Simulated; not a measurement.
Entries from a set of simulations; values are calculated unless marked as measured.

### Lattice dynamics of Mg3SnO (built on the sites of a database entry of Sr3SnO)

It takes space group Pm-3m (No. 221, cubic). Conventional cell: a = 4.437 Å, b = 4.437 Å, c = 4.437 Å, α = 90.00°, β = 90.00°, γ = 90.00°. Mg has 2 O at 2.22 Å nearest. Nearest to Sn lie 12 Mg at 3.14 Å. Nearest to O lie 6 Mg at 2.22 Å. Farther neighbours and most contacts between anions are not listed.

```xyz
5
Lattice="4.4373 0.0000 0.0000 0.0000 4.4373 0.0000 0.0000 0.0000 4.4373" Properties=species:S:1:pos:R:3 pbc="T T T"
Mg    0.0000    2.2186    2.2186
Mg    2.2186    0.0000    2.2186
Mg    2.2186    2.2186    0.0000
Sn    0.0000    0.0000    0.0000
O     2.2186    2.2186    2.2186
```

| Item | Value |
| --- | --- |
| method | DFT RPBE, scalar-relativistic, plane waves, PAW |
| program | unnamed code |
| settings of one run | cutoff 420 eV, 8×8×8 k-mesh, 4×4×4 q-mesh, Methfessel-Paxton occupations, smearing width 0.2 eV |
| cost | 2 runs, 6.3 min in all on 8 threads of Intel Xeon Platinum 8375C at 2.90GHz (Ice Lake), shared host (the runs of this entry) |
| notes | The structure was built from a prototype and need not be the compound’s stable phase. The program’s warnings: eigensolver not converged. With no gap, or one that is small against the smearing, the frequencies hang on the k mesh and the smearing, most of all near Kohn anomalies. Spin-orbit coupling is left out, which can matter for the heavy elements here. A phonon run warned that its eigensolver left some bands unconverged in a pass. The starting cell was built on a prototype and not taken from a measurement, so the phase need not exist. These are harmonic frequencies at zero temperature: anharmonic shifts, linewidths and thermal expansion are left out. |
| space group (within 0.01 Å) | Pm-3m |
| volume per atom | 17.5 Å³ |
| electronic character | no gap on this mesh |
| highest optical mode at the zone centre (no LO-TO term) | 282 cm⁻¹ |
| lowest optical zone-centre mode | 144 cm⁻¹ |
| lowest mode on the q mesh (acoustic modes at Γ apart) | 58.9 cm⁻¹ |
| highest frequency on the path or at a solved wavevector | 370 cm⁻¹ |
| zero-point energy per atom | 35.9 meV |
| heat capacity at 300 K | 23.0 J/(mol atoms K) |
| vibrational entropy at 300 K | 30.3 J/(mol atoms K) |
| Debye temperature (second moment) | 386 K |
| imaginary modes on the 4×4×4 q mesh | none |

The structure is a minimum as far as tested: no mode is imaginary at the 10 irreducible wavevectors of the 4×4×4 mesh, and the softest away from the acoustic zeros lies at 59 cm⁻¹. The optical modes at Γ span 144 to 282 cm⁻¹.

[Logs are printed without paths, hosts, clocks, repeated set-up lines and the standing remarks that a program may print on its own settings, such as how far it seeks lower states.]

[Hosts, paths, dates, database ids (printed as entryN), source tags and the programs' standing remarks are cut or masked in the printed files.]
